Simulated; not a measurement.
# Calculated records

**Li5Y (built on the sites of a database entry of LaCu5): from the cell to its phonons**

Symmetry: P6/mmm, No. 191, hexagonal system. The conventional cell has a = 5.847 Å, b = 5.847 Å, c = 4.515 Å, α = 90.00°, β = 90.00°, γ = 120.00°. Nearest to Y lie 18 Li at 3.38 to 3.69 Å. Li has 8 Li at 2.82 to 2.92 Å and 4 Y at 3.69 Å nearest. Li has 9 Li at 2.82 to 3.38 Å and 3 Y at 3.38 Å nearest. Farther neighbours are not listed.

```
Y Li
1.0
     5.84664    0.00000    0.00000
    -2.92332    5.06334    0.00000
     0.00000    0.00000    4.51536
Y Li
1 5
Direct
  0.00000 0.00000 0.00000
  0.00000 0.50000 0.50000
  0.33333 0.66667 0.00000
  0.66667 0.33333 0.00000
  0.50000 0.00000 0.50000
  0.50000 0.50000 0.50000
```

* method: DFT r2SCAN, scalar-relativistic, plane waves, PAW
* program: unnamed code
* settings of one run: cutoff 500 eV, 10×10×8 k-mesh, Methfessel-Paxton occupations, smearing width 0.2 eV
* cost: 4 runs, 8.4 min in all on 8 threads of AMD EPYC 7R43, shared host (the runs of this entry)
* notes: The structure was built from a prototype and need not be the compound’s stable phase. With no gap, or one that is small against the smearing, the frequencies hang on the k mesh and the smearing, most of all near Kohn anomalies. The starting cell was built on a prototype and not taken from a measurement, so the phase need not exist. These are harmonic frequencies at zero temperature: anharmonic shifts, linewidths and thermal expansion are left out.
* space group after relaxation (within 0.01 Å): P6/mmm
* volume per atom: 22.3 Å³
* electronic character: no gap on this mesh
* highest optical mode at the zone centre (no LO-TO term): 420 cm⁻¹
* lowest optical zone-centre mode: 31.2 cm⁻¹
* imaginary modes at Γ (the only wavevector solved): none

The structure is stable against zone-centre distortions, since no mode there is imaginary; other wavevectors were not solved, so zone-boundary instabilities are untested. The optical modes at Γ span 31 to 420 cm⁻¹.

[Logs are printed without paths, hosts, clocks, repeated set-up lines and the standing remarks that a program may print on its own settings, such as how far it seeks lower states.]

[Hosts, paths, dates, database ids (printed as entryN), source tags and the programs' standing remarks are cut or masked in the printed files.]
